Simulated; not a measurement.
# Y on Pd(100): change of the work function

Wanted: Δφ(θ) for Y/Pd(100), starting from the hollow site.

Method: plane-wave DFT, PBEsol, built-in PAW, in the first sound run; inputs show where later runs differ.

Report form: the programs' logs are mostly left out.

### 1. The structure

The cell holds 4 atoms: 4 Pd. Its edges and angles: a = 2.751 Å, b = 2.751 Å, c = 23.835 Å, α = 90.0°, β = 90.0°, γ = 90.0°. Vacuum lies along c.

### 2. The clean slab

The bare slab comes first, as the zero from which every change is counted. The two lowest layers are held at bulk places and the upper ones relax. The dipole correction removes the false field that a one-sided slab makes across the periodic vacuum, so each face gets a flat vacuum level of its own.

The input, input.yaml:

```yaml
crystal:
  lattice:
    - [2.7506453788, 0.0, 0.0]
    - [0.0, 2.7506453788, 0.0]
    - [0.0, 0.0, 23.835]
  atoms:
    - { symbol: Pd, position: [0.5, 0.5, 0.3775959723] }
    - { symbol: Pd, position: [0.0, 0.0, 0.4591986574] }
    - { symbol: Pd, position: [0.5, 0.5, 0.5408013426] }
    - { symbol: Pd, position: [0.0, 0.0, 0.6224040277] }
kpoints:
  mp_grid: { grid: [11, 11, 1] }
hamiltonian:
  xc: pbesol
scf:
  occupations: { method: fermi_dirac, width: 0.1 }
  convergence: { dr2_threshold: 1.0e-08 }
efield:
  axis: 3
  dipole_correction: true
  ramp_position: 0.97
  ramp_width: 0.06
relax:
  f_tol: 0.02
  max_steps: 60
  constraints: [{ sites: [0, 1] }]
output:
  write_potential: true
  write_density: true
  volumetric_format: npy
```

On the command line:

```sh
$ dft run input.yaml --threads 4 --pin off --max-ram 12288MiB --backend cpu --events-out ev --progress --plain --runs-dir out
```

The job ended after 15 s (4 threads of Arm Neoverse V1, shared host; peak memory 0.5 GiB).

Step by step:

```tsv
step	energy less that of the first step (eV)	largest force component (eV/Å)
1	0.0000	0.2690
2	-0.0075	0.1232
3	-0.0090	0.0042
```

Forces are held to the 8 operations that the run works with; a distortion that breaks them can't arise in this run.

The atoms that moved most (Å):

```tsv
atom	dx	dy	dz	length
Pd4	0.000	0.000	-0.078	0.078
Pd3	0.000	0.000	-0.028	0.028
```

The relaxed structure:

```xyz
4
Lattice="2.7506 0.0000 0.0000 0.0000 2.7506 0.0000 0.0000 0.0000 23.8350" Properties=species:S:1:pos:R:3
Pd    1.3753    1.3753    9.0000
Pd    0.0000    0.0000   10.9450
Pd    1.3753    1.3753   12.8622
Pd    0.0000    0.0000   14.7566
```

Numbers from this step:

- energy at zero smearing: -27624.7677 eV
- work function, upper face: 5.207 eV
- dipole along the normal: 1.30e-4 e·Å

Running mean over 1.945 Å of the planar mean; the ramp of the sawtooth is left out. The electron's electrostatic potential energy less the Fermi level by z:

```tsv
z (Å)	electron's electrostatic potential energy less the Fermi level (eV)
3	5.21
4	5.21
5	5.21
6	5.17
7	4.66
8	-1.58
9	-8.00
10	-8.40
11	-8.61
12	-8.89
13	-8.72
14	-8.90
15	-7.49
16	0.809
17	4.92
18	5.19
19	5.21
20	5.21
```

The relaxation took 3 steps and lowered the energy by 0.0090 eV; the largest force on the free atoms ends at 0.0042 eV/Å.

The work function of the upper face is 5.21 eV.

### 3. The covered slab, k-mesh 4×4×1, coverage 0.111 ML

System of this step: YPd36 (Y/Pd(100)). The cell holds 37 atoms: 36 Pd and 1 Y. Its edges and angles: a = 8.252 Å, b = 8.252 Å, c = 26.612 Å, α = 90.0°, β = 90.0°, γ = 90.0°. Vacuum lies along c.

The clean slab as it ended is repeated in the plane and the adsorbate is set on one face; the cell's size fixes the coverage, and the k-mesh shrinks with it to keep the sampling density about even. Adsorbate and upper layers relax, since the dipole depends on the height.

The input, input.yaml:

```yaml
crystal:
  lattice:
    - [8.2519361364, 0.0, 0.0]
    - [0.0, 8.2519361364, 0.0]
    - [0.0, 0.0, 26.611522261]
  atoms:
    - { symbol: Pd, position: [0.1666666667, 0.1666666667, 0.3381993676] }
    - { symbol: Pd, position: [0.0, 0.0, 0.4112880087] }
    - { symbol: Pd, position: [0.1666666667, 0.1666666667, 0.4833303316] }
    - { symbol: Pd, position: [0.0, 0.0, 0.5545194347] }
    - { symbol: Pd, position: [0.1666666667, 0.5, 0.3381993676] }
    - { symbol: Pd, position: [0.0, 0.3333333333, 0.4112880087] }
    - { symbol: Pd, position: [0.1666666667, 0.5, 0.4833303316] }
    - { symbol: Pd, position: [0.0, 0.3333333333, 0.5545194347] }
[... 24 atom lines left out ...]
    - { symbol: Pd, position: [0.8333333333, 0.8333333333, 0.3381993676] }
    - { symbol: Pd, position: [0.6666666667, 0.6666666667, 0.4112880087] }
    - { symbol: Pd, position: [0.8333333333, 0.8333333333, 0.4833303316] }
    - { symbol: Pd, position: [0.6666666667, 0.6666666667, 0.5545194347] }
    - { symbol: "Y", position: [0.1666666667, 0.1666666667, 0.6618006324] }
kpoints:
  mp_grid: { grid: [4, 4, 1] }
hamiltonian:
  xc: pbesol
scf:
  occupations: { method: fermi_dirac, width: 0.1 }
  convergence: { dr2_threshold: 1.0e-08 }
efield:
  axis: 3
  dipole_correction: true
  ramp_position: 0.97
  ramp_width: 0.06
relax:
  f_tol: 0.02
  max_steps: 60
  constraints:
    - { sites: [0, 1, 4, 5, 8, 9, 12, 13, 16, 17, 20, 21, 24, 25, 28, 29, 32, 33] }
output:
  bader: true
  write_potential: true
  write_density: true
  volumetric_format: npy
```

It took 33 min on 4 threads; peak memory 9.1 GiB; 2.2 h of CPU time.

Relaxation path:

```tsv
step	energy less that of the first step (eV)	largest force component (eV/Å)
1	0.0000	3.5668
2	-0.8701	3.8914
3	-1.7722	3.8491
4	-2.5426	3.2381
5	-3.0986	1.9030
6	-3.3436	0.9895
7	-3.4287	0.2459
8	-3.4330	0.0103
```

Forces are held to the 8 operations that the run works with; a distortion that breaks them can't arise in this run.

The atoms that moved most (Å):

```tsv
atom	dx	dy	dz	length
Y37	0.000	0.000	-1.125	1.125
Pd4	-0.039	-0.039	0.061	0.082
Pd16	0.039	-0.039	0.061	0.082
Pd8	-0.039	0.039	0.061	0.082
Pd20	0.039	0.039	0.061	0.082
Pd3	0.000	0.000	0.047	0.047
Pd28	0.000	-0.003	0.017	0.017
Pd12	-0.003	0.000	0.017	0.017
```

Final coordinates:

```xyz
37
Lattice="8.2519 0.0000 0.0000 0.0000 8.2519 0.0000 0.0000 0.0000 26.6115" Properties=species:S:1:pos:R:3
Pd    1.3753    1.3753    9.0000
Pd    0.0000    0.0000   10.9450
Pd    1.3753    1.3753   12.9087
Pd   -0.0388   -0.0388   14.8179
Pd    1.3753    4.1260    9.0000
Pd    0.0000    2.7506   10.9450
Pd    1.3753    4.1265   12.8692
Pd   -0.0388    2.7894   14.8179
Pd    1.3753    6.8766    9.0000
Pd    0.0000    5.5013   10.9450
Pd    1.3753    6.8760   12.8692
Pd   -0.0034    5.5013   14.7737
Pd    4.1260    1.3753    9.0000
Pd    2.7506    0.0000   10.9450
Pd    4.1265    1.3753   12.8692
Pd    2.7894   -0.0388   14.8179
Pd    4.1260    4.1260    9.0000
Pd    2.7506    2.7506   10.9450
Pd    4.1295    4.1295   12.8548
Pd    2.7894    2.7894   14.8179
Pd    4.1260    6.8766    9.0000
Pd    2.7506    5.5013   10.9450
Pd    4.1295    6.8731   12.8548
Pd    2.7540    5.5013   14.7737
Pd    6.8766    1.3753    9.0000
Pd    5.5013    0.0000   10.9450
Pd    6.8760    1.3753   12.8692
Pd    5.5013   -0.0034   14.7737
Pd    6.8766    4.1260    9.0000
Pd    5.5013    2.7506   10.9450
Pd    6.8731    4.1295   12.8548
Pd    5.5013    2.7540   14.7737
Pd    6.8766    6.8766    9.0000
Pd    5.5013    5.5013   10.9450
Pd    6.8731    6.8731   12.8548
Pd    5.5013    5.5013   14.7670
Y     1.3753    1.3753   16.4870
```

This step gave:

```yaml
energy_at_zero_smearing: -252420.8405 eV
work_function_upper_face: 3.351 eV
work_function_lower_face: 5.212 eV
dipole_along_the_normal: 0.7006 e·Å
step_between_the_vacuum_levels: -1.862 eV
```

Running mean over 1.945 Å of the planar mean; the ramp of the sawtooth is left out. Electron's electrostatic potential energy less the Fermi level against z:

```tsv
z (Å)	electron's electrostatic potential energy less the Fermi level (eV)
4	5.21
5	5.21
6	5.18
7	4.65
8	-1.57
9	-8.00
10	-8.38
11	-8.57
12	-8.80
13	-8.63
14	-8.68
15	-8.03
16	-1.44
17	2.21
18	3.09
19	3.33
20	3.35
21	3.35
22	3.35
23	3.35
```

The relaxation took 8 steps and lowered the energy by 3.4 eV; the largest force on the free atoms ends at 0.010 eV/Å.

The covered face has 3.35 eV, -1.86 eV against the clean one; the bare back face has moved by +0.00 eV, a measure of how thin the slab is.

### 4. The covered slab, k-mesh 6×6×1, coverage 0.25 ML

System of this step: YPd16 (Y/Pd(100)). The cell holds 17 atoms: 16 Pd and 1 Y. Cell: a = 5.501 Å, b = 5.501 Å, c = 26.612 Å, α = 90.0°, β = 90.0°, γ = 90.0°. Vacuum lies along c.

Another coverage, to see how the dipoles act on each other as their distance changes.

The input, input.yaml:

```yaml
crystal:
  lattice:
    - [5.5012907576, 0.0, 0.0]
    - [0.0, 5.5012907576, 0.0]
    - [0.0, 0.0, 26.611522261]
  atoms:
    - { symbol: Pd, position: [0.25, 0.25, 0.3381993676] }
    - { symbol: Pd, position: [0.0, 0.0, 0.4112880087] }
    - { symbol: Pd, position: [0.25, 0.25, 0.4833303316] }
    - { symbol: Pd, position: [0.0, 0.0, 0.5545194347] }
    - { symbol: Pd, position: [0.25, 0.75, 0.3381993676] }
    - { symbol: Pd, position: [0.0, 0.5, 0.4112880087] }
    - { symbol: Pd, position: [0.25, 0.75, 0.4833303316] }
    - { symbol: Pd, position: [0.0, 0.5, 0.5545194347] }
    - { symbol: Pd, position: [0.75, 0.25, 0.3381993676] }
    - { symbol: Pd, position: [0.5, 0.0, 0.4112880087] }
    - { symbol: Pd, position: [0.75, 0.25, 0.4833303316] }
    - { symbol: Pd, position: [0.5, 0.0, 0.5545194347] }
    - { symbol: Pd, position: [0.75, 0.75, 0.3381993676] }
    - { symbol: Pd, position: [0.5, 0.5, 0.4112880087] }
    - { symbol: Pd, position: [0.75, 0.75, 0.4833303316] }
    - { symbol: Pd, position: [0.5, 0.5, 0.5545194347] }
    - { symbol: "Y", position: [0.25, 0.25, 0.6618006324] }
kpoints:
  mp_grid: { grid: [6, 6, 1] }
hamiltonian:
  xc: pbesol
scf:
  occupations: { method: fermi_dirac, width: 0.1 }
  convergence: { dr2_threshold: 1.0e-08 }
efield:
  axis: 3
  dipole_correction: true
  ramp_position: 0.97
  ramp_width: 0.06
relax:
  f_tol: 0.02
  max_steps: 60
  constraints: [{ sites: [0, 1, 4, 5, 8, 9, 12, 13] }]
output:
  bader: true
  dos: { projected: true, e_range: [-8, 4] }
  write_potential: true
  write_density: true
  volumetric_format: npy
  elf: true
```

It took 7.7 min on 4 threads; peak memory 3.6 GiB.

Relaxation path:

```tsv
step	energy less that of the first step (eV)	largest force component (eV/Å)
1	0.0000	3.2723
2	-0.8286	3.6103
3	-1.6851	3.5924
4	-2.4125	3.0139
5	-2.9375	1.7402
6	-3.1561	0.7172
7	-3.2137	0.0869
8	-3.2157	0.0094
```

The run keeps the 8 symmetry operations that it works with, so distortions that break them were not tested.

The atoms that moved most (Å):

```tsv
atom	dx	dy	dz	length
Y17	0.000	0.000	-1.092	1.092
Pd16	0.029	0.029	0.082	0.092
Pd12	0.029	-0.029	0.082	0.092
Pd8	-0.029	0.029	0.082	0.092
Pd4	-0.029	-0.029	0.082	0.092
Pd3	0.000	0.000	0.045	0.045
Pd15	0.000	0.000	-0.019	0.019
Pd11	0.000	0.000	0.013	0.013
```

Final coordinates:

```cif
data_structure
_symmetry_space_group_name_H-M 'P 1'
_symmetry_Int_Tables_number 1
_cell_length_a 5.5013
_cell_length_b 5.5013
_cell_length_c 26.6115
_cell_angle_alpha 90.000
_cell_angle_beta 90.000
_cell_angle_gamma 90.000
_cell_volume 805.38
loop_
_atom_site_label
_atom_site_type_symbol
_atom_site_fract_x
_atom_site_fract_y
_atom_site_fract_z
_atom_site_occupancy
Pd1 Pd 0.25000 0.25000 0.33820 1
Pd2 Pd 0.00000 0.00000 0.41129 1
Pd3 Pd 0.25000 0.25000 0.48504 1
Pd4 Pd 0.99467 0.99467 0.55759 1
Pd5 Pd 0.25000 0.75000 0.33820 1
Pd6 Pd 0.00000 0.50000 0.41129 1
Pd7 Pd 0.25000 0.75000 0.48380 1
Pd8 Pd 0.99467 0.50533 0.55759 1
Pd9 Pd 0.75000 0.25000 0.33820 1
Pd10 Pd 0.50000 0.00000 0.41129 1
Pd11 Pd 0.75000 0.25000 0.48380 1
Pd12 Pd 0.50533 0.99467 0.55759 1
Pd13 Pd 0.75000 0.75000 0.33820 1
Pd14 Pd 0.50000 0.50000 0.41129 1
Pd15 Pd 0.75000 0.75000 0.48260 1
Pd16 Pd 0.50533 0.50533 0.55759 1
Y17 Y 0.25000 0.25000 0.62078 1
```

Numbers from this step:

* energy at zero smearing: -114296.7734 eV
* work function, upper face: 2.339 eV
* work function, lower face: 5.206 eV
* dipole along the normal: 0.4795 e·Å
* step between the vacuum levels: -2.867 eV

The density of states has structure finer than the step of the table below, so its rows give means over 0.25 eV, whole bins alone (the curve runs from -8 to 1.98 eV). Peaks (eV: height): -3.760: 45.3, -2.650: 80.0, -2.470: 59.6, -1.950: 49.8, -1.740: 47.4, -1.560: 43.7, -0.030: 48.1.

Density of states against energy, zero at the Fermi level; means over each step:

```tsv
energy (eV)	density of states (states/eV a cell)
-7.00	0
-6.75	0.124
-6.50	1.15
-6.25	1.19
-6.00	1.36
-5.75	1.51
-5.50	1.62
-5.25	4.11
-5.00	16.4
-4.75	26.2
-4.50	29.5
-4.25	28.5
-4.00	29.7
-3.75	27.8
-3.50	25.7
-3.25	24.4
-3.00	30.4
-2.75	40.4
-2.50	47.4
-2.25	29.0
-2.00	31.7
-1.75	35.1
-1.50	34.6
-1.25	35.4
-1.00	34.6
-0.75	35.6
-0.50	32.4
-0.25	32.4
0.00	31.3
0.25	9.69
0.50	5.77
0.75	7.79
1.00	5.79
1.25	6.47
1.50	8.37
1.75	4.82
```

Projected DOS per atom over height of the atomic layer and energy from the Fermi level. Layers: Pd4 Pd4 Pd4 Pd4 Y from below.

Ten even steps from '_' (0.00 states/eV) to '@' (2.85 states/eV), each cell a mean:
```
________%%
________**
________==
..______::
**##**::::
%%##**==::
@@++##**::
%%++**##--
%%====@@::
%%**++##::
++##%%@@--
==++==**..
++**==**__
==##**++..
..##@@==..
__----....
__________
__________
__________
__________
__________
__________
```
Columns: height of the atomic layer (Å) from 9 to 16.5 (not evenly spaced); rows upwards: energy from the Fermi level (eV) from -7.96 to 1.95.

Electrostatic potential energy in the ca plane at fractional y = 0.250, with atoms of Pd and Y within 0.2 Å of it. With pseudopotentials it is smooth inside the atoms' cores, unlike the true potential.

Values in eV, 8 rows by 16 columns, each cell a mean:
```
  4 -11   3   5   2 -10   4   6   7   6   6   6   7   7   7   7
 -7 -50 -10   7 -14 -50  -4   8   8   8   7   7   7   7   7   7
 -4 -42  -7   7  -9 -42  -1   7   8   7   7   7   7   7   7   7
  6  -2   4   5   4  -1   5   5   5   4   5   6   7   7   7   7
  4 -11   3   5   2 -10   4   4 -10 -12   3   6   7   7   7   7
 -7 -50 -10   7 -12 -50  -5   3 -39 -41  -1   5   6   7   7   7
 -4 -42  -7   7  -8 -42  -3   3 -33 -35   0   5   6   7   7   7
  6  -2   4   5   4  -1   5   4  -3  -5   4   6   7   7   7   7
```
Columns run along c (16.0 Å, from fractional 0.29 to 0.89 of the cell; values clipped at the 3rd and 97th percentile), rows up along a (5.5 Å). Atoms in or near the plane, at fractional coordinates: Pd at (0.34, 0.25), Pd at (0.49, 0.25), Pd at (0.34, 0.75), Pd at (0.48, 0.75), Y at (0.62, 0.25).

ELF in the ca plane at fractional y = 0.250, with atoms of Pd and Y within 0.2 Å of it. It is the smooth field of the valence electrons, not physical close to the nuclei.

Ten even steps from '0' (0.00) to '9' (0.83), each cell a mean:
```
12222222222222222222223211000111000000000000
12355422222224553222222221111000000000000000
13555642212246555322222221110000000000000000
14643552211246346322211111110000000000000000
13555642212236555322222221110000000000000000
12355422222224553222222221111000000000000000
12222222222222222222223211000111000000000000
12222222222222222222233111100111100000000000
12233322222222332222222467520011110000000000
12555532222235555222224899951011111000000000
13654642211246446422116977972001211000000000
13654642211246446422116978972001211000000000
12455532222235554222224899951011111000000000
12233322222222332222222367520011110000000000
12222222222222222222233111100111100000000000
```
Columns run along c (16.0 Å, from fractional 0.29 to 0.89 of the cell), rows up along a (5.5 Å). Atoms in or near the plane, at fractional coordinates: Pd at (0.34, 0.25), Pd at (0.49, 0.25), Pd at (0.34, 0.75), Pd at (0.48, 0.75), Y at (0.62, 0.25).

Valence density in the ca plane at fractional y = 0.250, with atoms of Pd and Y within 0.2 Å of it. It is the smooth field of the valence electrons, not physical close to the nuclei.

Values in units of 1e0 e/Å³, 8 rows by 16 columns, each cell a mean:
```
0.2 1.4 0.4 0.2 0.4 1.3 0.3 0.2 0.1 0.0 0.0 0.0 0.0 0.0 0.0 0.0
1.1 9.8 1.7 0.2 2.1 9.5 0.9 0.1 0.1 0.0 0.0 0.0 0.0 0.0 0.0 0.0
0.7 7.2 1.2 0.2 1.5 7.0 0.7 0.1 0.1 0.0 0.0 0.0 0.0 0.0 0.0 0.0
0.1 0.6 0.3 0.3 0.3 0.6 0.2 0.2 0.1 0.0 0.0 0.0 0.0 0.0 0.0 0.0
0.2 1.4 0.4 0.2 0.4 1.3 0.3 0.3 0.6 0.6 0.0 0.0 0.0 0.0 0.0 0.0
1.1 9.8 1.7 0.2 1.9 9.6 1.1 0.2 2.2 2.4 0.1 0.0 0.0 0.0 0.0 0.0
0.7 7.2 1.2 0.2 1.3 7.0 0.8 0.2 1.8 2.0 0.1 0.0 0.0 0.0 0.0 0.0
0.1 0.6 0.3 0.3 0.3 0.6 0.2 0.3 0.3 0.3 0.0 0.0 0.0 0.0 0.0 0.0
```
Columns run along c (16.0 Å, from fractional 0.29 to 0.89 of the cell), rows up along a (5.5 Å). Atoms in or near the plane, at fractional coordinates: Pd at (0.34, 0.25), Pd at (0.49, 0.25), Pd at (0.34, 0.75), Pd at (0.48, 0.75), Y at (0.62, 0.25).

The relaxation took 8 steps and lowered the energy by 3.2 eV; the largest force on the free atoms ends at 0.0094 eV/Å.

By hand: a sheet of dipoles makes a step −p/(ε₀A) in the electron's potential. With e/ε₀ = 180.95 V·Å, p = 0.4795 e·Å and A = 30.26 Å², that is −180.95 × (0.4795) / 30.26 = -2.867 eV, and the two vacuum levels of the run differ by -2.867 eV.

The covered face has 2.34 eV, -2.87 eV against the clean one; the bare back face has moved by -0.00 eV, a measure of how thin the slab is.

### 5. Adsorbate added, k-mesh 6×6×1, coverage 0.5 ML

System of this step: YPd8 (Y/Pd(100)). The cell holds 18 atoms: 16 Pd and 2 Y. Cell: a = 5.501 Å, b = 5.501 Å, c = 26.612 Å, α = 90.0°, β = 90.0°, γ = 90.0°. Vacuum lies along c.

Changes to input.yaml since step 4:

```diff
@@ -23,2 +23,3 @@
     - { symbol: "Y", position: [0.25, 0.25, 0.6618006324] }
+    - { symbol: "Y", position: [0.75, 0.75, 0.6618006324] }
 kpoints:
@@ -45,2 +46 @@
   volumetric_format: npy
-  elf: true
```

Run time: 7.5 min. Hardware: 4 threads; peak memory 3.7 GiB.

Relaxation path:

```tsv
step	energy less that of the first step (eV)	largest force component (eV/Å)
1	0.0000	2.2805
2	-1.3276	2.4869
3	-2.5712	2.3760
4	-3.6046	1.6299
5	-3.9991	0.2166
6	-4.0214	0.4493
7	-4.0661	0.0167
```

Forces are held to the 16 operations that the run works with; a distortion that breaks them can't arise in this run.

The atoms that moved most (Å):

```tsv
atom	dx	dy	dz	length
Y18	0.000	0.000	-0.902	0.902
Y17	0.000	0.000	-0.902	0.902
Pd4	0.000	0.000	0.123	0.123
Pd8	0.000	0.000	0.123	0.123
Pd16	0.000	0.000	0.123	0.123
Pd12	0.000	0.000	0.123	0.123
Pd7	0.000	0.000	0.027	0.027
Pd11	0.000	0.000	0.027	0.027
```

The relaxation took 7 steps and lowered the energy by 4.1 eV; the largest force on the free atoms ends at 0.017 eV/Å.

The covered face has 2.98 eV, -2.23 eV against the clean one; the bare back face has moved by -0.02 eV, a measure of how thin the slab is.

### 6. Work function against coverage

This step: plane-wave DFT, PBEsol, built-in PAW; work function against coverage.

The runs are now put side by side.

Numbers from this step:

| Quantity | Value |
| --- | --- |
| work function of the clean face | 5.207 eV |
| largest change of the work function | -2.868 eV |

Table of work function of the covered face by coverage:

```tsv
coverage (adsorbates/nm²)	work function of the covered face (eV)
0.00	5.21
1.47	3.35
3.30	2.34
6.61	2.98
```

The dipole per adsorbate comes from the change of the cell's dipole. Coverage, by row:

```tsv
coverage (1/nm²)	coverage (ML)	work function (eV)	change (eV)	dipole per adsorbate, positive end outwards (debye)	mean height of the added atoms over the highest substrate atom (Å)
1.468	0.1111	3.351	-1.856	3.36	1.669
3.304	0.25	2.339	-2.868	2.301	1.682
6.608	0.5	2.98	-2.227	0.887	1.829
```

(Continued in part 2 of 2.)

[Logs are printed without paths, hosts, clocks, repeated set-up lines and the standing remarks that a program may print on its own settings, such as how far it seeks lower states.]

[Hosts, paths, dates, database ids (printed as entryN), source tags and the programs' standing remarks are cut or masked in the printed files.]

[Maps of the electrostatic potential energy from the program leave out the sawtooth potential of an applied field or a dipole correction, so their vacuum need not be flat; planar profiles and work functions include it.]

[The density of states shown here was stored with 400 of the rows of the run's finer table, so its peaks can read low, often by over a quarter, or be missed, and its means over a window can be off by a tenth or more.]
